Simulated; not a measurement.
# The 3-layer 2H-MoSe2 (2H stacking) between two gates, part 3 of 3

Aim: screening and gap of the neutral 3-layer 2H-MoSe2 (2H stacking) between oppositely charged gates.

Plane-wave DFT, PBE-D3(BJ), built-in PAW.

So far, gap along the path (eV): step 3 (gated layer, displacement field 0, start network) 0.928; step 4 (displacement field 0.543 V/nm) 0.923; step 5 (displacement field 1.09 V/nm) 0.910; step 6 (displacement field 2.17 V/nm) 0.861.

## 7. Gated layer, displacement field 4.34 V/nm

File input.yaml:

```yaml
crystal:
  lattice:
    - [3.2787660636, 0.0, 0.0]
    - [-1.6393830318, 2.8394947042, 0.0]
    - [0.0, 0.0, 62.899080478]
  atoms:
    - { symbol: Se, position: [0.3333333333, 0.6666666667, 0.3720245165] }
    - { symbol: Mo, position: [0.0, 0.0, 0.3986605033] }
    - { symbol: Se, position: [0.3333333333, 0.6666666667, 0.4252897571] }
    - { symbol: Se, position: [0.0, 0.0, 0.4733893347] }
    - { symbol: Mo, position: [0.3333333333, 0.6666666667, 0.5] }
    - { symbol: Se, position: [0.0, 0.0, 0.5266106653] }
    - { symbol: Se, position: [0.3333333333, 0.6666666667, 0.5747102429] }
    - { symbol: Mo, position: [0.0, 0.0, 0.6013394967] }
    - { symbol: Se, position: [0.3333333333, 0.6666666667, 0.6279754835] }
  periodic: [true, true, false]
  symmetry: { detect: true }
kpoints:
  mp_grid: { grid: [24, 24, 1] }
  band_path:
    path: [[0, 0, 0], [0.5, 0, 0], [0.33333333, 0.33333333, 0], [0, 0, 0]]
    npoints: 16
hamiltonian:
  xc: pbe
  dispersion: d3bj
scf:
  occupations: { method: fermi_dirac, width: 0.02585 }
  convergence: { dr2_threshold: 1.0e-10 }
output:
  forces: true
  eigenvalues: true
  dos: { projected: true, e_range: [-3, 3], de: 0.01 }
  write_potential: true
  write_density: true
  volumetric_format: npy
  elf: true
external_charges:
  - { charge: 0, barrier: 10, axis: 3, height: 41.999, sigma: 0.25 }
  - { charge: -0.022344, axis: 3, height: 43.499, sigma: 0.33 }
  - { charge: 0, barrier: 10, axis: 3, height: 20.9, sigma: 0.25 }
  - { charge: 0.022344, axis: 3, height: 19.4, sigma: 0.33 }
```

Run with:

```sh
dft run input.yaml --threads 8 --pin off --max-ram 12288MiB --backend cpu --events-out ev --progress --plain --runs-dir out
```

Numbers of over 12 decimals in the logs are rounded to 6 here.

What it wrote:

```text
[...]
Crystal: 9 atoms, lattice volume = 585.593 Å³
Basis set: ecut = 420 eV, 11671 PW (Γ), exchange–correlation on 48×48×864 points (8 copies of the dense FFT grid, shifted against one another)
Bands: 83, of which v1, the nominal top of the filled ones, is band 69 counted from 1 (68 counted from 0)
Symmetry: 6 space group operations
k-points: 61 of 576 (time reversal used)
[...]
--- Band table (eV; the first three rows and the last of 61) ---
  k-point 0: bands = [... 65 lower, -5.7848, -5.5279, -4.9487, -4.5620, -2.4035, -2.4035, -2.2055, -2.2055, ... 10 higher]
  k-point 1: bands = [... 65 lower, -5.7884, -5.4749, -4.9657, -4.5916, -2.4815, -2.3669, -2.2991, -2.2397, ... 10 higher]
  k-point 2: bands = [... 65 lower, -5.7938, -5.3949, -5.0346, -4.6867, -2.6704, -2.5397, -2.3480, -2.3424, ... 10 higher]
  k-point 60: bands = [... 65 lower, -6.8382, -5.3362, -5.0278, -4.6843, -3.7451, -3.4398, -3.1165, -3.0220, ... 10 higher]
[key lines of the parts left out:]
SCF converged after 22 iterations
Free energy (F): -47692.290188 eV
Fermi energy:    -4.230604 eV
```

It took 1.8 min on 8 threads of Arm Neoverse V2, shared host; peak memory 3.9 GiB; 14 min of CPU time.

Running mean over a fixed 2.8 Å (it still follows the layers) of the planar mean; beyond a gate it holds the 10 eV model barrier. The electron's electrostatic potential energy less the Fermi level by z:

| z (Å) | electron's electrostatic potential energy less the Fermi level (eV) |
| --- | --- |
| 6 | 12.6 |
| 8 | 12.6 |
| 10 | 12.6 |
| 12 | 12.6 |
| 14 | 12.6 |
| 16 | 12.6 |
| 18 | 12.6 |
| 20 | 10.7 |
| 22 | 1.55 |
| 24 | -9.24 |
| 26 | -9.42 |
| 28 | -1.42 |
| 30 | -6.90 |
| 32 | -9.89 |
| 34 | -1.33 |
| 36 | -3.88 |
| 38 | -9.39 |
| 40 | -1.16 |
| 42 | 10.1 |
| 44 | 15.8 |
| 46 | 15.8 |
| 48 | 15.8 |
| 50 | 15.8 |
| 52 | 15.8 |
| 54 | 15.8 |
| 56 | 15.8 |
| 58 | 15.8 |

The gap, the smaller of path and mesh, is 0.698 eV.

## 8. The series together

This step: plane-wave DFT, PBE-D3(BJ), built-in PAW; response to a displacement field between two gates.

The potential behind each gate is read from every run and counted from the uncharged case.

Numbers from this step:

```
electrostatic distance between the gates : 7.445 Å
geometric distance between the gates     : 24.10 Å
```

Electron's potential behind the upper gate less behind the lower, less the value without field. The step of the electron's potential energy between the gates by displacement field D/eps0:

| displacement field D/eps0 (V/nm) | step of the electron's potential energy between the gates (eV) |
| --- | --- |
| 0.00 | 0 |
| 0.54 | 0.405 |
| 1.09 | 0.809 |
| 2.17 | 1.62 |
| 4.34 | 3.23 |

The smaller of the gaps on the path and on the k-mesh, counted as 0 under 0.03 eV. The gap by displacement field D/eps0:

| displacement field D/eps0 (V/nm) | gap (eV) |
| --- | --- |
| 0.00 | 0.928 |
| 0.54 | 0.923 |
| 1.09 | 0.910 |
| 2.17 | 0.861 |
| 4.34 | 0.698 |

By hand: 4.34 V/nm over the 24.10 Å between the sheets would give 10.47 V in vacuum; the run has 3.23 V, as over 7.45 Å.

## 9. A changed input

This step: plane-wave DFT, PBE-D3(BJ), built-in PAW.

A run with a changed input: it repeats the earlier run at 0.543 V/nm with scf.eigensolver.kind to davidson and basis.precision to f64.

input.yaml: that of step 7 with these lines changed.

```diff
@@ -28,2 +28,3 @@
   convergence: { dr2_threshold: 1.0e-10 }
+  eigensolver: { kind: davidson }
 output:
@@ -31,3 +32,2 @@
   eigenvalues: true
-  dos: { projected: true, e_range: [-3, 3], de: 0.01 }
   write_potential: true
@@ -35,7 +35,8 @@
   volumetric_format: npy
-  elf: true
 external_charges:
   - { charge: 0, barrier: 10, axis: 3, height: 41.999, sigma: 0.25 }
-  - { charge: -0.022344, axis: 3, height: 43.499, sigma: 0.33 }
+  - { charge: -0.002793, axis: 3, height: 43.499, sigma: 0.33 }
   - { charge: 0, barrier: 10, axis: 3, height: 20.9, sigma: 0.25 }
-  - { charge: 0.022344, axis: 3, height: 19.4, sigma: 0.33 }
+  - { charge: 0.002793, axis: 3, height: 19.4, sigma: 0.33 }
+basis:
+  precision: f64
```

What it wrote:

```text
[...]
Crystal: 9 atoms, lattice volume = 585.593 Å³
Basis set: ecut = 420 eV, 11671 PW (Γ), exchange–correlation on 48×48×864 points (8 copies of the dense FFT grid, shifted against one another)
Bands: 83, of which v1, the nominal top of the filled ones, is band 69 counted from 1 (68 counted from 0)
Symmetry: 6 space group operations
k-points: 61 of 576 (time reversal used)
[...]
SCF iter  21: F=-47692.323988 eV  HF=-47692.323988 eV  |F-HF|=3.49e-10  |Δ(HF+E_count)|=  6.11e-10  Δρ=3.00e-8  dr2=6.32e-12  ethr=2.22e-12 (applied; sched 1.00e-12)  ⟨swp⟩=2.0  Hψ=9272  notcnv=0
SCF 1 converged in 21 iterations: F = -47692.323988 eV  dr2 = 6.32e-12
  Residual-converged pass: ⟨swp⟩=9.1  Hψ=25321  notcnv=0  max |occ|·‖R‖ = 9.9e-9 eV (tolerance 1.0e-8 eV)  dr2=1.10e-11  dr2_onsite=1.87e-12  max |Δocc| = 3.2e-13
[...]
SCF converged after 21 iterations
Free energy (F): -47692.323988 eV
[...]
Internal energy: -47692.323988 eV  (E = F + TS)
E sigma→0 (E₀):  -47692.323988 eV
Fermi energy:    -4.219962 eV
[...]
--- Forces (eV/Å), atoms and charges each counted from 1 ---
  atom   1  Se     0.00000000    -0.00000000     0.12698387
  atom   2  Mo     0.00000000     0.00000000     0.00769610
  atom   3  Se    -0.00000000    -0.00000000     0.00239036
  atom   4  Se     0.00000000     0.00000000     0.00596496
  atom   5  Mo     0.00000000    -0.00000000    -0.00666096
  atom   6  Se     0.00000000     0.00000000     0.00072344
  atom   7  Se    -0.00000000    -0.00000000     0.00406855
  atom   8  Mo     0.00000000     0.00000000    -0.01895871
  atom   9  Se    -0.00000000    -0.00000000    -0.11896807
  external charge   1     0.00000000     0.00000000     0.13310865
  external charge   2     0.00000000     0.00000000    -0.00007622
  external charge   3     0.00000000     0.00000000    -0.13634754
  external charge   4     0.00000000     0.00000000     0.00007537
  max |Σ_I F_I| component, the external charges' with the atoms': 1.99e-7 eV/Å
--- Band table (eV; the first three rows and the last of 61) ---
  k-point 0: bands = [... 65 lower, -6.0517, -5.5680, -4.8922, -4.6625, -2.1412, -2.1412, -2.1008, -2.1008, ... 10 higher]
  k-point 1: bands = [... 65 lower, -5.8742, -5.5594, -4.9024, -4.6979, -2.2101, -2.1732, -2.1169, -2.1143, ... 10 higher]
  k-point 2: bands = [... 65 lower, -5.7462, -5.5448, -4.9544, -4.8102, -2.3773, -2.3373, -2.2980, -2.2733, ... 10 higher]
  k-point 60: bands = [... 65 lower, -7.0627, -5.1040, -5.0115, -4.9148, -3.4646, -3.4340, -3.3856, -2.9133, ... 10 higher]
```

The job ended after 2.6 min (8 threads; peak memory 3 GiB; 21 min of CPU time).

Numbers from this step:

* gap along the path: 0.9233 eV
* smallest direct gap along the path: 1.450 eV
* gap, the smaller of path and mesh: 0.9233 eV
* potential beyond the upper barrier and gate, less the barrier, from the Fermi level: 4.422 eV

The electronic bands at the labelled points (eV, zero at the Fermi level of the run, which the smearing sets inside the gap):

| point | band 66 | band 67 | band 68 | band 69 | band 70 | band 71 | band 72 | band 73 |
| --- | --- | --- | --- | --- | --- | --- | --- | --- |
| Γ | -1.83 | -1.35 | -0.67 | -0.44 | 2.08 | 2.08 | 2.12 | 2.12 |
| halfway | -1.89 | -1.67 | -1.59 | -1.55 | 0.85 | 1.09 | 1.38 | 1.40 |
| M | -1.52 | -1.48 | -1.39 | -1.28 | 1.16 | 1.20 | 1.25 | 1.46 |
| halfway | -2.53 | -1.13 | -1.03 | -0.94 | 1.06 | 1.13 | 1.20 | 1.76 |
| K | -2.84 | -0.88 | -0.79 | -0.69 | 0.76 | 0.79 | 0.83 | 1.31 |
| halfway | -1.76 | -1.56 | -1.52 | -1.46 | 0.51 | 0.80 | 1.14 | 1.37 |
| Γ | -1.83 | -1.35 | -0.67 | -0.44 | 2.08 | 2.08 | 2.12 | 2.12 |

Force by atom:

| atom | x (eV/Å) | y (eV/Å) | z (eV/Å) | size |
| --- | --- | --- | --- | --- |
| Se1 | 0.000 | 0.000 | 0.127 | 0.127 |
| Mo2 | 0.000 | 0.000 | 0.008 | 0.008 |
| Se3 | 0.000 | 0.000 | 0.002 | 0.002 |
| Se4 | 0.000 | 0.000 | 0.006 | 0.006 |
| Mo5 | 0.000 | 0.000 | -0.007 | 0.007 |
| Se6 | 0.000 | 0.000 | 0.001 | 0.001 |
| Se7 | 0.000 | 0.000 | 0.004 | 0.004 |
| Mo8 | 0.000 | 0.000 | -0.019 | 0.019 |
| Se9 | 0.000 | 0.000 | -0.119 | 0.119 |

| quantity | this run | earlier run | difference |
| --- | --- | --- | --- |
| gap along the path (eV) | 0.9233 | 0.9233 | 1.0e-6 |
| smallest direct gap along the path (eV) | 1.450 | 1.450 | -1.0e-6 |
| potential beyond the upper barrier and gate, less the barrier, from the Fermi level (eV) | 4.422 | 4.422 | 0 |

Nothing in the table moves by 0.01 in its unit. The run took 21 SCF cycles against 19.

The path shows an indirect gap of 0.92 eV (valence top at Γ, conduction bottom between K and Γ). The least direct gap is 1.45 eV.

## 10. A changed input

Another changed input: it repeats the earlier run at 0.543 V/nm with total_charge to -1.

input.yaml: that of step 9 with these lines changed.

```diff
@@ -28,3 +28,2 @@
   convergence: { dr2_threshold: 1.0e-10 }
-  eigensolver: { kind: davidson }
 output:
@@ -40,3 +39,2 @@
   - { charge: 0.002793, axis: 3, height: 19.4, sigma: 0.33 }
-basis:
-  precision: f64
+total_charge: -1
```

What it wrote:

```text
Engine: dft, aarch64-unknown-linux-gnu
Pseudopotentials: kind: paw
Pseudopotential: Se, paw, valence charge 16, recommended cutoff 420 eV (normal), Se.paw
Pseudopotential: Mo, paw, valence charge 14, recommended cutoff 420 eV (normal), Mo.paw
Functional definition: PBE
  parameter kappa = 0.804
  parameter beta = 0.066725
  exchange = pbe_x(kappa = kappa, mu = beta*pi^2/3)
  correlation = pbe_c(beta = beta)
Crystal: 9 atoms, lattice volume = 585.593 Å³
Basis set: ecut = 420 eV, 11671 PW (Γ), exchange–correlation on 48×48×864 points (8 copies of the dense FFT grid, shifted against one another)
Bands: 84, of which v1, the nominal top of the filled ones, is band 70 counted from 1 (69 counted from 0)
Symmetry: 6 space group operations
k-points: 61 of 576 (time reversal used)
Non-local potential: Se, projectors of the file, l = 0: 2, l = 1: 2, l = 2: 3, l = 3: 1
Non-local potential: Mo, projectors of the file, l = 0: 3, l = 1: 2, l = 2: 2, l = 3: 1
PAW form: soft (Blöchl's): semilocal exchange-correlation on the pseudo side does not see the compensation charge
PAW one-centre angular grid: Se, 590 points (default); XC on 64 Gauss nodes
PAW one-centre angular grid: Mo, 590 points (default); XC on 64 Gauss nodes
Initial density: superposition of atomic densities (neutral atoms: chi_scale 0, normalization atom, screened)
Initial wavefunctions: pseudopotential atomic-orbital guess
Functional: x = pbe(κ = 0.804, μ = 0.219515), c = pbe(β = 0.066725)
SCF iter   1: F=—  HF=-54766.316941 eV  |F-HF|=—  |Δ(HF+E_count)|=         —  Δρ=8.90e-1  dr2=1.11e5  ethr=3.10e-3  ⟨swp⟩=93.0  Hψ=253442  notcnv=118  defer=2673
preconditioner: auto → LDOS  [insulator: Δε(μ)=0.065 eV  Ē_g=22.178 eV  σ=0.026 eV  W_gap=0.53  n_scr=42 (ndim 8)  ℏωp=8.6 eV  f_vac=0.382  D(μ)=1.89/eV (n_scr^D=14)  ε∞_Penn≈1.1  β→1.0]
SCF iter   2: F=—  HF=-345898.180989 eV  |F-HF|=—  |Δ(HF+E_count)|=    2.91e5  Δρ=1.81e0  dr2=2.16e6  ethr=3.10e-3  ⟨swp⟩=46.0  Hψ=404691  notcnv=4251  defer=873  recentre
SCF iter   3: F=—  HF=-58745.564550 eV  |F-HF|=—  |Δ(HF+E_count)|=    2.87e5  Δρ=9.45e-1  dr2=9.10e4  ethr=3.10e-3  ⟨swp⟩=46.0  Hψ=321771  notcnv=3093  defer=889
SCF iter   4: F=—  HF=-54965.603036 eV  |F-HF|=—  |Δ(HF+E_count)|=    3.78e3  Δρ=8.50e-1  dr2=7.53e4  ethr=3.10e-3  ⟨swp⟩=46.0  Hψ=184662  notcnv=1652  defer=882
SCF iter   5: F=—  HF=-50089.217124 eV  |F-HF|=—  |Δ(HF+E_count)|=    4.88e3  Δρ=4.67e-1  dr2=8.79e3  ethr=3.10e-3  ⟨swp⟩=46.0  Hψ=186657  notcnv=1253  defer=861
SCF iter   6: F=—  HF=-50152.059944 eV  |F-HF|=—  |Δ(HF+E_count)|=    6.28e1  Δρ=4.24e-1  dr2=1.75e4  ethr=3.10e-3  ⟨swp⟩=45.8  Hψ=130758  notcnv=196  defer=851
SCF iter   7: F=—  HF=-50005.582932 eV  |F-HF|=—  |Δ(HF+E_count)|=    1.46e2  Δρ=4.13e-1  dr2=2.03e4  ethr=3.10e-3  ⟨swp⟩=26.3  Hψ=50468  notcnv=5  defer=838
SCF iter   8: F=—  HF=-50254.752394 eV  |F-HF|=—  |Δ(HF+E_count)|=    2.49e2  Δρ=4.07e-1  dr2=2.00e4  ethr=3.10e-3  ⟨swp⟩=14.0  Hψ=31702  notcnv=0  defer=845
SCF iter   9: F=—  HF=-50388.566498 eV  |F-HF|=—  |Δ(HF+E_count)|=    1.34e2  Δρ=3.68e-1  dr2=1.62e4  ethr=3.10e-3  ⟨swp⟩=33.9  Hψ=58386  notcnv=36  defer=787
SCF iter  10: F=—  HF=-49959.489107 eV  |F-HF|=—  |Δ(HF+E_count)|=    4.29e2  Δρ=3.19e-1  dr2=9.62e3  ethr=3.10e-3  ⟨swp⟩=36.3  Hψ=92511  notcnv=20  defer=860
[...]
iteration 56: the SCF's residuals had fallen too slowly under its mixing. It goes on by minimising its free energy, and can end on another state than longer mixing would; under `scf.algorithm: density_mixing` no SCF does so, but by `scf.convergence.dm_fallback`
[...]
SCF iter  67: F=—  HF=-47764.921105 eV  |F-HF|=—  |Δ(HF+E_count)|=   6.79e-7  Δρ=6.29e-6  dr2=5.52e-6  ethr=4.00e-7  ⟨swp⟩=7.6  Hψ=24067  notcnv=0
SCF iter  68: F=—  HF=-47764.921105 eV  |F-HF|=—  |Δ(HF+E_count)|=   1.36e-7  Δρ=2.10e-6  dr2=1.79e-6  ethr=3.97e-9  ⟨swp⟩=6.6  Hψ=13738  notcnv=0
SCF iter  69: F=—  HF=-47764.921105 eV  |F-HF|=—  |Δ(HF+E_count)|=   3.09e-8  Δρ=2.10e-6  dr2=5.77e-6  ethr=1.29e-9  ⟨swp⟩=2.0  Hψ=12121  notcnv=0
SCF iter  70: F=—  HF=-47764.921105 eV  |F-HF|=—  |Δ(HF+E_count)|=   3.35e-8  Δρ=5.55e-7  dr2=3.60e-7  ethr=1.29e-9  ⟨swp⟩=1.2  Hψ=10579  notcnv=0
SCF iter  71: F=—  HF=-47764.921105 eV  |F-HF|=—  |Δ(HF+E_count)|=   1.04e-9  Δρ=3.58e-7  dr2=4.74e-8  ethr=2.59e-10  ⟨swp⟩=1.2  Hψ=10564  notcnv=0
SCF iter  72: F=—  HF=-47764.921105 eV  |F-HF|=—  |Δ(HF+E_count)|=   1.17e-9  Δρ=3.01e-7  dr2=8.25e-8  ethr=3.41e-11  ⟨swp⟩=2.2  Hψ=11067  notcnv=0
SCF iter  73: F=—  HF=-47764.921105 eV  |F-HF|=—  |Δ(HF+E_count)|=  7.49e-10  Δρ=8.80e-8  dr2=1.69e-9  ethr=3.41e-11  ⟨swp⟩=1.1  Hψ=10553  notcnv=0
SCF iter  74: F=—  HF=-47764.921105 eV  |F-HF|=—  |Δ(HF+E_count)|=  1.96e-10  Δρ=2.49e-8  dr2=4.07e-10  ethr=1.22e-12  ⟨swp⟩=1.7  Hψ=11133  notcnv=0
SCF iter  75: F=-47764.921105 eV  HF=-47764.921105 eV  |F-HF|=1.28e-9  |Δ(HF+E_count)|=   1.16e-9  Δρ=5.20e-9  dr2=1.89e-12  ethr=1.00e-12  ⟨swp⟩=12.1  Hψ=47084  notcnv=0
SCF iter  76: F=-47764.921105 eV  HF=-47764.921105 eV  |F-HF|=1.75e-9  |Δ(HF+E_count)|=  2.26e-10  Δρ=5.05e-9  dr2=6.69e-12  ethr=1.00e-12  ⟨swp⟩=12.3  Hψ=46425  notcnv=0
Error: refused after 76 iterations: slab_electrons_in_vacuum = 5.08e-2 (threshold 2.00e-6); the slab's electrons leave it for the vacuum outside it, from a quarter of the vector that does not repeat out to the cut: the filled states' density there rises outward, and 5.08e-2 e/Å² stand a quarter out or further, so that its energy and levels follow the vacuum and not the slab. Under a cutoff below the recommended one t [...]
```

The job ended after 39 min (8 threads; peak memory 6.6 GiB).

Residual by cycle:

cycle, log10 residual and a bar from the least value:
```
        1        5.0 ##############################
        8        4.3 #############################
       15        3.8 ############################
       21        2.9 ##########################
       28        2.4 #########################
       35        1.7 ########################
       42        2.4 #########################
       49        2.4 #########################
       56        2.4 #########################
       62        2.7 ##########################
       69       -5.2 ###########
       76      -11.2
```

The run ended with an error.

After 76 cycles the residual stands at 6.7e-12, against 183 at cycle 39 and a least value of 1.9e-12.

The program's message: “Error: refused after 76 iterations: slab_electrons_in_vacuum = 5.08e-2 (threshold 2.00e-6); the slab's electrons leave it for the vacuum outside it, from a quarter of the vector that does not repeat o …”

## 11. Summary of results

| Item | Value |
| --- | --- |
| gap with uncharged gates | 0.928 eV |
| electrostatic distance between the gates | 7.45 Å |
| geometric distance between the gates | 24.1 Å |
| gap at 4.34 V/nm | 0.698 eV |

**Reading.** The gap goes from 0.93 to 0.70 eV at 4.3 V/nm. The layers screen the field: the voltage is that of a vacuum gap 16.7 Å narrower than the real distance. The gates are charged sheets behind model barriers, not atoms. Gaps are the smaller of those on the path and on the mesh; band edges between these points would make them smaller still. Spin-orbit coupling is left out, which matters for the bands of elements this heavy.

[Logs are printed without paths, hosts, clocks, repeated set-up lines and the standing remarks that a program may print on its own settings, such as how far it seeks lower states.]

[Hosts, paths, dates, database ids (printed as entryN), source tags and the programs' standing remarks are cut or masked in the printed files.]

[Maps of the electrostatic potential energy from the program leave out the sawtooth potential of an applied field or a dipole correction, so their vacuum need not be flat; planar profiles and work functions include it.]
